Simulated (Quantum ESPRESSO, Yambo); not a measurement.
# Excitons of SnSe (puckered monolayer (GeS type)): kernels and approximations, part 3 of 4

Wanted: excitons and ε₂ of SnSe (puckered monolayer (GeS type)), with cost.

Quantum ESPRESSO 7.5 and Yambo 5.3.0; PBE and many-body steps on it, plane waves. Known limits of the many-body steps: not at the basis limit; no spin-orbit coupling; bindings not settled in the k mesh.

So far. Step 8 (Triplet (no exchange term)): The lowest triplet lies at 1.534 eV; without spin-orbit coupling triplets are dark, so no spectrum is read. Step 9 (Empty states on the mesh, 6×6×1 mesh, 77 bands): On this mesh the gap is 1.515 eV.

**11. k mesh (6×6×1)**

This step: Bethe-Salpeter equation on PBE with a scissors shift, plane waves, norm-conserving pseudopotentials.

bse4.in

```
optics
bss
bse
em1s
dipoles
rim_cut
rim_w
RandQpts= 3000000
RandGvec= 100 RL
CUTGeo= "slab z"
RandGvecW= 9 RL
Chimod= "HARTREE"
BSKmod= "SEX"
BSEmod= "resonant"
BSSmod= "d"
BSENGexx= 20 Ry
BSENGBlk= 4 Ry
% BSEQptR
 1 | 1 |
%
% BSEBands
 45 | 50 |
%
% BEnRange
 0 | 5 | eV
%
% BDmRange
 0.05 | 0.05 | eV
%
BEnSteps= 101
% BLongDir
 1 | 0 | 0 |
%
% BndsRnXs
 27 | 77 |
%
NGsBlkXs= 4 Ry
% LongDrXs
 1 | 1 | 0 |
%
% KfnQP_E
 0.71 | 1.0 | 1.0 |
%
WRbsWF
FFTGvecs= 47 Ry
```

Run with:

```sh
$ OMP_NUM_THREADS=2 mpirun -n 4 yambo -F bse4.in -J bse4 -C bse4 > bse4.log
```

Output:

```text
 Yambo, version 5.3.0

 [02] CORE Variables Setup
 =========================

  [... cell, symmetries and grids as in the set-up ...]

  [02.05] Energies & Occupations
  ==============================

  [X] === General ===
  [X] Electronic Temperature                        :  0.000000  0.000000 [eV K]
  [X] Bosonic    Temperature                        :  0.000000  0.000000 [eV K]
  [X] Finite Temperature mode                       : no
  [X] El. density                                   :  0.34920E+24 [cm-3]
  [X] Fermi Level                                   :  1.488488 [eV]

  [X] === Gaps and Widths ===
  [X] Conduction Band Min                           :  1.514689 [eV]
  [X] Valence Band Max                              :  0.000000 [eV]
  [X] Filled Bands                                  :   46
  [X] Empty Bands                                   :   47   77
  [X] Direct Gap                                    :  1.616400 [eV]
  [X] Direct Gap localized at k                     :  13
  [X] Indirect Gap                                  :  1.514689 [eV]
  [X] Indirect Gap between kpts                     :   9   4
  [X] Last valence band width                       :  1.528408 [eV]
  [X] 1st conduction band width                     :  1.980945 [eV]

 [03] Transferred momenta grid and indexing
 ==========================================

 [BZ sampling] Q-grid is User defined and/or read from the database

 IBZ Q-points                                      :  16
 BZ  Q-points                                      :   36

 K/Q-points units:
 rlu = crystal or reduced units; cc = cartesian coordinates; iku = interal k-units

 Q [ 1]         [rlu]:  0.000000  0.000000  0.000000
 Q [ 2]         [rlu]:  0.000000  0.166667  0.000000
[...]
Found compatible q grid: 2D
    q_min[ 1 ]:  0.166667  0.000000  0.000000 [rlu]
     0.166667  0.000000  0.000000 [iku]
    q_min[ 2 ]:  0.000000  0.166667  0.000000 [rlu]
     0.000000  0.166667  0.000000 [iku]
    G-vectors :   9
    G-vectors loaded:   95
    Number of interpolated frequencies:  1

    Evaluating coefficients q = 0

    [09.01.05.02] RIM-W integrals
    =============================

    8 x (sBL volume)        :  0.031004 [a.u.]
    sBZ random points       :  3000000
    Points outside the sBZ  :  24001885
    RL volume               :  0.139516 [a.u.]
    Integrated volume       :  0.139505 [a.u.]

    [09.01.05.03] RIM integrals
    ===========================

    Comparison between head Wc = W - v averages: < Wc > [au] RIM-W/RIM

     < -Wc [Q = 1] > 0.344710E-1 0.590815E-4 * < -Wc [Q = 2] > 0.007144 0.007076
     < -Wc [Q = 3] > 0.001548 0.001525 * < -Wc [Q = 4] > 0.552362E-3 0.546565E-3
     < -Wc [Q = 5] > 0.007331 0.007274 * < -Wc [Q = 6] > 0.003497 0.003354
[...]
< -Wc [Q = 13] > 0.578870E-3 0.573076E-3 * < -Wc [Q = 14] > 0.494589E-3 0.490059E-3
     < -Wc [Q = 15] > 0.329800E-3 0.326537E-3 * < -Wc [Q = 16] > 0.197765E-3 0.194768E-3

    Comparison between head Wc = W - v averages: < Wc > [au] RIM-W/RIM

     < -Wc [G = 1,G`=0] > 0.344710E-1 0.590815E-4 * < -Wc [G = 2,G`=0] >-0.924499E-3  0.00000
     < -Wc [G = 3,G`=0] >-0.924499E-3  0.00000 * < -Wc [G = 4,G`=0] >-0.295014E-4  0.00000
     < -Wc [G = 5,G`=0] >-0.295023E-4  0.00000 * < -Wc [G = 6,G`=0] > 0.100757E-3  0.00000
     < -Wc [G = 7,G`=0] > 0.100761E-3  0.00000 * < -Wc [G = 8,G`=0] >-0.169766E-8  0.00000
     < -Wc [G = 9,G`=0] >-0.97421E-09  0.0000

    [09.01.05.04] Screened interaction header I/O
    =============================================

    [09.01.05.05] Main kernel loop
    ==============================

    [09.01.05.06] Wave-Function Phases
    ==================================

    [BSE] WF phases found       :  67.70833 [o/o]

   [09.01.06] BSE solver(s) @q1
   ============================

   [09.01.07] Diago Solver @q1
   ===========================

 [12] Game Over & Game summary
```

On 4 MPI ranks of AMD EPYC 7R43, shared host.

This step gave:

```yaml
transitions_in_the_window: 288
direct_gap_of_the_transition_levels: 2.326 eV
lowest_state: 1.695 eV
first_strong_exciton_over_a_fiftieth_of_the_strongest_listed: 1.705 eV
binding_of_the_lowest_state_below_the_direct_gap: 0.6311 eV
```

The lowest state lies at 1.695 eV, 0.631 eV under the direct gap.

Sheet polarisability (bohr); field along x; broadening 0.05 eV; transition window only. Limits: finite bands, cutoff and mesh; no spin-orbit coupling; exciton not shown settled in the k mesh. Im polarisability of the sheet against photon energy; read off at these points:

```csv
photon energy (eV),BSE,no electron-hole interaction
0.00,0.174,0.0935
0.15,0.202,0.104
0.25,0.226,0.113
0.40,0.270,0.127
0.55,0.330,0.145
0.70,0.412,0.167
0.80,0.487,0.185
0.95,0.646,0.218
1.10,0.906,0.260
1.20,1.19,0.296
1.35,1.99,0.366
1.50,4.30,0.468
1.60,10.5,0.563
1.70,43.9,0.694
1.75,34.2,0.778
1.90,120,1.17
2.05,17.9,2.03
2.15,8.86,3.52
2.30,10.9,19.5
2.45,58.5,23.5
2.55,59.2,104
2.70,13.9,16.8
2.85,11.5,6.99
2.95,11.7,9.31
3.10,10.6,44.1
3.25,4.34,41.0
3.40,2.00,19.9
3.50,1.42,17.2
3.65,0.761,13.9
3.80,0.611,16.6
3.90,1.05,4.55
4.05,0.640,3.22
4.20,0.764,1.30
4.30,2.36,1.03
4.45,2.42,0.772
4.60,0.675,1.08
4.75,0.891,0.758
4.85,0.661,1.34
5.00,0.217,2.92
```

**12. Triplet (no exchange term)**

bse5.in, as its differences from bse4.in of step 11:

```diff
@@ -15,3 +15,3 @@
 BSSmod= "d"
-BSENGexx= 20 Ry
+BSENGexx= 1 RL
 BSENGBlk= 4 Ry
```

Run with:

```sh
$ OMP_NUM_THREADS=2 mpirun -n 4 yambo -F bse5.in -J bse5,bse4_W -C bse5 > bse5.log
```

Output:

```text
 Yambo, version 5.3.0

 [02] CORE Variables Setup
 =========================

  [... cell, symmetries and grids as in the set-up ...]

  [02.05] Energies & Occupations
  ==============================

  [X] === General ===
  [X] Electronic Temperature                        :  0.000000  0.000000 [eV K]
  [X] Bosonic    Temperature                        :  0.000000  0.000000 [eV K]
  [X] Finite Temperature mode                       : no
  [X] El. density                                   :  0.34920E+24 [cm-3]
[...]
[07] Dipoles
 ============

  [07.01] Setup: observables and procedures
  =========================================

  [WARNING] [r,Vnl^pseudo] included in position and velocity dipoles.

  [WARNING] In case H contains other non local terms, these are neglected

 [08] Static Dielectric Matrix
 =============================

    [09.01.05.03] Main kernel loop
    ==============================

    [09.01.05.04] Wave-Function Phases
    ==================================

    [BSE] WF phases found       :  67.70833 [o/o]

   [09.01.06] BSE solver(s) @q1
   ============================

   [09.01.07] Diago Solver @q1
   ===========================

 [12] Game Over & Game summary
```

The lowest triplet lies at 1.633 eV; without spin-orbit coupling triplets are dark, so no spectrum is read.

**13. Empty states on the mesh, 8×8×1 mesh, 77 bands**

This step: Quantum ESPRESSO 7.5; DFT, PBE, plane waves, norm-conserving pseudopotentials.

pw.in

```
&control
  calculation = 'nscf'
  prefix = 'x'
  outdir = 'o'
  pseudo_dir = 'pseudo'
/
&system
  ibrav = 0
  nat = 4
  ntyp = 2
  ecutwfc = 104.0
  nbnd = 77
  force_symmorphic = .true.
/
&electrons
  conv_thr = 1e-9
  electron_maxstep = 80
  diago_full_acc = .true.
  diago_thr_init = 5e-6
/
ATOMIC_SPECIES
  Sn 118.71 Sn.upf
  Se 78.971 Se.upf
CELL_PARAMETERS angstrom
  4.3808270410 0.0000000000 0.0000000000
  0.0000000000 4.2957136340 0.0000000000
  0.0000000000 0.0000000000 14.0000000000
ATOMIC_POSITIONS crystal
  Sn 0.0736419225 0.0000000000 0.5977186340
  Se 0.5263580775 0.5000000000 0.5967975311
  Sn 0.5736419225 0.5000000000 0.4022822360
  Se 0.0263580775 0.0000000000 0.4032033388
K_POINTS automatic
  8 8 1 0 0 0
```

Run with:

```sh
$ OMP_NUM_THREADS=1 mpirun -n 8 pw.x -nk 4 -in pw.in > pw.out
```

Output:

```text
[banner, memory and clock lines left out]
Program PWSCF v.7.5 starts

     Atomic positions and unit cell read from directory:
     o/x.save/

     Message from routine setup:
     using ibrav=0 with symmetry is DISCOURAGED, use correct ibrav instead

     bravais-lattice index     =            0
     lattice parameter (alat)  =       8.2786  a.u.
     unit-cell volume          =    1777.9358 (a.u.)^3
     number of atoms/cell      =            4
     number of atomic types    =            2
     number of electrons       =        92.00
[...]
k = 0.0000 0.2550 0.0000 ( 31848 PWs)   bands (ev):

  -205.8744-205.8744-145.3580-145.3580-145.3563-145.3563-145.3405-145.3404
  -127.6146-127.6146 -83.4021 -83.4021 -83.4019 -83.4019 -83.3640 -83.3640
[...]
8.5993   8.8012   9.5226  10.0620  10.3849  11.9246  11.9760  12.2233
    12.3082  12.5964  13.0506  13.2325  13.3225  13.5577  13.5768  13.8104
    14.2810  14.5294  14.6284  14.7916  15.9131

          k = 0.0000 0.3824 0.0000 ( 31898 PWs)   bands (ev):

     [... further k-points ...]

     highest occupied, lowest unoccupied level (ev):     1.7042    2.8173

     XML data file, pseudopotentials, collected wavefunctions
```

Elapsed: 48 s, on 8 MPI ranks; peak memory 1.6 GiB.

This step gave:

```yaml
gap: 1.113 eV
k_of_the_valence_top: 0.375, 0, 0
k_of_the_conduction_bottom: 0, 0.375, 0
least_direct_gap: 1.125 eV
k_points_computed: 25
lowest_point_of_the_top_converged_band_above_the_valence_top: 13.52 eV
```

On this mesh the gap is 1.113 eV.

**14. Conversion and set-up**

This step: Yambo 5.3.0; conversion and set-up on PBE, plane waves, norm-conserving pseudopotentials.

Run with:

```sh
$ (cd o/x.save; p2y > p2y.log; mv SAVE ../..); yambo > setup.log
```

Output:

```text
 Yambo, version 5.3.0

 [02] CORE Variables Setup
 =========================

  [02.01] Unit cells
  ==================

  Cell kind             :  Unknown
  Atoms in the cell     :  Sn  Se
  number of Sn atoms    :  2
  number of Se atoms    :  2

  List of atomic masses
  Mass of Sn    :  118.7100
  Mass of Se    :  78.97100

  List of atomic coordinates    : [cc]
  Sn1       :   0.60965   0.00000  15.81334  order 1
  Sn2       :   4.74893   4.05886  10.64285  order 3
  Se1       :   4.35749   4.05886  15.78897  order 2
  Se2       :   0.21821   0.00000  10.66721  order 4

[...]
K/Q-points units:
 rlu = crystal or reduced units; cc = cartesian coordinates; iku = interal k-units

 Q [ 1]         [rlu]:  0.000000  0.000000  0.000000
 Q [ 2]         [rlu]:  0.000000  0.125000  0.000000
 Q [ 3]         [rlu]:  0.000000  0.250000  0.000000
[...]
Q [ 8]         [rlu]:  0.125000  0.250000  0.000000
 Q [ 9]         [rlu]:  0.125000  0.375000  0.000000
 Q [10]         [rlu]:  0.125000 -0.500000  0.000000
     [... 13 further rows ...]
 Q [24]         [rlu]: -0.500000  0.375000  0.000000
 Q [25]         [rlu]: -0.500000 -0.500000  0.000000

  [03.01] X indexes
  =================

   [03.01.01] Sigma indexes
   ========================

 [06] Game Over & Game summary
```

**15. k mesh (8×8×1)**

This step: Bethe-Salpeter equation on PBE with a scissors shift, plane waves, norm-conserving pseudopotentials.

bse6.in, as its differences from bse5.in of step 12:

```diff
@@ -15,3 +15,3 @@
 BSSmod= "d"
-BSENGexx= 1 RL
+BSENGexx= 20 Ry
 BSENGBlk= 4 Ry
@@ -24,3 +24,3 @@
 % BEnRange
- 0 | 5 | eV
+ 0 | 4 | eV
 %
@@ -29,3 +29,3 @@
 %
-BEnSteps= 101
+BEnSteps= 81
 % BLongDir
```

Run with:

```sh
$ OMP_NUM_THREADS=2 mpirun -n 4 yambo -F bse6.in -J bse6 -C bse6 > bse6.log
```

Output:

```text
 Yambo, version 5.3.0

 [02] CORE Variables Setup
 =========================

  [... cell, symmetries and grids as in the set-up ...]

  [02.05] Energies & Occupations
  ==============================

  [X] === General ===
  [X] Electronic Temperature                        :  0.000000  0.000000 [eV K]
  [X] Bosonic    Temperature                        :  0.000000  0.000000 [eV K]
  [X] Finite Temperature mode                       : no
  [X] El. density                                   :  0.34920E+24 [cm-3]
[...]
< -Wc [G = 5,G`=0] >-0.172343E-4  0.00000 * < -Wc [G = 6,G`=0] > 0.632121E-4  0.00000
     < -Wc [G = 7,G`=0] > 0.632130E-4  0.00000 * < -Wc [G = 8,G`=0] >-0.316289E-8  0.00000
     < -Wc [G = 9,G`=0] >-0.245421E-8  0.00000

    [09.01.05.04] Screened interaction header I/O
    =============================================

    [09.01.05.05] Main kernel loop
    ==============================

    [09.01.05.06] Wave-Function Phases
    ==================================

    [BSE] WF phases found       :  73.66667 [o/o]

   [09.01.06] BSE solver(s) @q1
   ============================

   [09.01.07] Diago Solver @q1
   ===========================

 [12] Game Over & Game summary
```

Numbers from this step:

- transitions in the window: 512
- direct gap of the transition levels: 1.835 eV
- lowest state: 1.328 eV
- first strong exciton (over a fiftieth of the strongest listed): 1.328 eV
- binding of the lowest state below the direct gap: 0.5071 eV

The lowest state lies at 1.328 eV, 0.507 eV under the direct gap.

**16. Triplet (no exchange term)**

bse7.in, as its differences from bse6.in of step 15:

```diff
@@ -15,3 +15,3 @@
 BSSmod= "d"
-BSENGexx= 20 Ry
+BSENGexx= 1 RL
 BSENGBlk= 4 Ry
```

Run with:

```sh
$ OMP_NUM_THREADS=2 mpirun -n 4 yambo -F bse7.in -J bse7,bse6_W -C bse7 > bse7.log
```

Output:

```text
 Yambo, version 5.3.0

 [02] CORE Variables Setup
 =========================

  [... cell, symmetries and grids as in the set-up ...]

  [02.05] Energies & Occupations
  ==============================

  [X] === General ===
  [X] Electronic Temperature                        :  0.000000  0.000000 [eV K]
  [X] Bosonic    Temperature                        :  0.000000  0.000000 [eV K]
  [X] Finite Temperature mode                       : no
  [X] El. density                                   :  0.34920E+24 [cm-3]
[...]
[07] Dipoles
 ============

  [07.01] Setup: observables and procedures
  =========================================

  [WARNING] [r,Vnl^pseudo] included in position and velocity dipoles.

  [WARNING] In case H contains other non local terms, these are neglected

 [08] Static Dielectric Matrix
 =============================

    [09.01.05.03] Main kernel loop
    ==============================

    [09.01.05.04] Wave-Function Phases
    ==================================

    [BSE] WF phases found       :  73.66667 [o/o]

   [09.01.06] BSE solver(s) @q1
   ============================

   [09.01.07] Diago Solver @q1
   ===========================

 [12] Game Over & Game summary
```

The lowest triplet lies at 1.307 eV; without spin-orbit coupling triplets are dark, so no spectrum is read.

**17. Empty states on the mesh, 10×10×1 mesh, 77 bands**

This step: Quantum ESPRESSO 7.5; DFT, PBE, plane waves, norm-conserving pseudopotentials.

Edit pw.in of step 13 so:

```diff
@@ -33,2 +33,2 @@
 K_POINTS automatic
-  8 8 1 0 0 0
+  10 10 1 0 0 0
```

Run with:

```sh
$ OMP_NUM_THREADS=1 mpirun -n 8 pw.x -nk 4 -in pw.in > pw.out
```

Output:

```text
[banner, memory and clock lines left out]
Program PWSCF v.7.5 starts

     Atomic positions and unit cell read from directory:
     o/x.save/

     Message from routine setup:
     using ibrav=0 with symmetry is DISCOURAGED, use correct ibrav instead

     bravais-lattice index     =            0
     lattice parameter (alat)  =       8.2786  a.u.
     unit-cell volume          =    1777.9358 (a.u.)^3
     number of atoms/cell      =            4
     number of atomic types    =            2
     number of electrons       =        92.00
[...]
k = 0.0000 0.2040 0.0000 ( 31824 PWs)   bands (ev):

  -205.8744-205.8744-145.3580-145.3580-145.3563-145.3563-145.3405-145.3404
  -127.6146-127.6146 -83.4021 -83.4021 -83.4019 -83.4019 -83.3640 -83.3640
[...]
8.3550   8.6880   9.3644  10.6084  10.6778  11.6964  11.7997  12.2764
    12.5319  12.7117  12.7409  12.9447  13.2476  13.3332  13.6159  13.8442
    13.8548  13.9500  14.2163  14.6188  15.7748

          k = 0.0000 0.3059 0.0000 ( 31872 PWs)   bands (ev):

     [... further k-points ...]

     highest occupied, lowest unoccupied level (ev):     1.7790    2.7101

     XML data file, pseudopotentials, collected wavefunctions
```

Wall time 57 s (8 MPI ranks); peak memory 1.6 GiB.

Numbers from this step:

```
gap                                                           : 0.9311 eV
k of the valence top                                          : 0.4, 0, 0
k of the conduction bottom                                    : 0, 0.4, 0
least direct gap                                              : 0.9454 eV
k points computed                                             : 36
lowest point of the top converged band, above the valence top : 13.06 eV
```

On this mesh the gap is 0.931 eV.

**18. Conversion and set-up**

This step: Yambo 5.3.0; conversion and set-up on PBE, plane waves, norm-conserving pseudopotentials.

Run with:

```sh
$ (cd o/x.save; p2y > p2y.log; mv SAVE ../..); yambo > setup.log
```

Output:

```text
 Yambo, version 5.3.0

 [02] CORE Variables Setup
 =========================

  [02.01] Unit cells
  ==================

  Cell kind             :  Unknown
  Atoms in the cell     :  Sn  Se
  number of Sn atoms    :  2
  number of Se atoms    :  2

  List of atomic masses
  Mass of Sn    :  118.7100
  Mass of Se    :  78.97100

  List of atomic coordinates    : [cc]
  Sn1       :   0.60965   0.00000  15.81334  order 1
  Sn2       :   4.74893   4.05886  10.64285  order 3
  Se1       :   4.35749   4.05886  15.78897  order 2
  Se2       :   0.21821   0.00000  10.66721  order 4

[...]
K/Q-points units:
 rlu = crystal or reduced units; cc = cartesian coordinates; iku = interal k-units

 Q [ 1]         [rlu]:  0.000000  0.000000  0.000000
 Q [ 2]         [rlu]:  0.000000  0.100000  0.000000
 Q [ 3]         [rlu]:  0.000000  0.200000  0.000000
[...]
Q [ 8]         [rlu]:  0.100000  0.100000  0.000000
 Q [ 9]         [rlu]:  0.100000  0.200000  0.000000
 Q [10]         [rlu]:  0.100000  0.300000  0.000000
     [... 24 further rows ...]
 Q [35]         [rlu]: -0.500000  0.400000  0.000000
 Q [36]         [rlu]: -0.500000 -0.500000  0.000000

  [03.01] X indexes
  =================

   [03.01.01] Sigma indexes
   ========================

 [06] Game Over & Game summary
```

**19. k mesh (10×10×1)**

This step: Bethe-Salpeter equation on PBE with a scissors shift, plane waves, norm-conserving pseudopotentials.

bse8.in, as its differences from bse7.in of step 16:

```diff
@@ -15,3 +15,3 @@
 BSSmod= "d"
-BSENGexx= 1 RL
+BSENGexx= 20 Ry
 BSENGBlk= 4 Ry
```

Run with:

```sh
$ OMP_NUM_THREADS=2 mpirun -n 4 yambo -F bse8.in -J bse8 -C bse8 > bse8.log
```

Output:

```text
 Yambo, version 5.3.0

 [02] CORE Variables Setup
 =========================

  [... cell, symmetries and grids as in the set-up ...]

  [02.05] Energies & Occupations
  ==============================

  [X] === General ===
  [X] Electronic Temperature                        :  0.000000  0.000000 [eV K]
  [X] Bosonic    Temperature                        :  0.000000  0.000000 [eV K]
  [X] Finite Temperature mode                       : no
  [X] El. density                                   :  0.34920E+24 [cm-3]
[...]
< -Wc [G = 5,G`=0] >-0.105438E-4  0.00000 * < -Wc [G = 6,G`=0] > 0.429334E-4  0.00000
     < -Wc [G = 7,G`=0] > 0.429324E-4  0.00000 * < -Wc [G = 8,G`=0] >-0.120772E-8  0.00000
     < -Wc [G = 9,G`=0] >-0.148682E-8  0.00000

    [09.01.05.04] Screened interaction header I/O
    =============================================

    [09.01.05.05] Main kernel loop
    ==============================

    [09.01.05.06] Wave-Function Phases
    ==================================

    [BSE] WF phases found       :  77.77778 [o/o]

   [09.01.06] BSE solver(s) @q1
   ============================

   [09.01.07] Diago Solver @q1
   ===========================

 [12] Game Over & Game summary
```

This step gave:

* transitions in the window: 800
* direct gap of the transition levels: 1.655 eV
* lowest state: 1.219 eV
* first strong exciton (over a fiftieth of the strongest listed): 1.219 eV
* binding of the lowest state below the direct gap: 0.4361 eV

The lowest state lies at 1.219 eV, 0.436 eV under the direct gap.

(Part 3 of 4 ends here.)

[Paths, hosts, dates, memory and timing lines, banners, echoed tables and standing remarks are left out of the program output.]

[Logs are printed without paths, hosts, clocks, repeated set-up lines and the standing remarks that a program may print on its own settings, such as how far it seeks lower states.]

[Runs of the session that timed out or met a known fault of the program may be left out.]

[Hosts, paths, dates, database ids (printed as entryN), source tags and the programs' standing remarks are cut or masked in the printed files.]
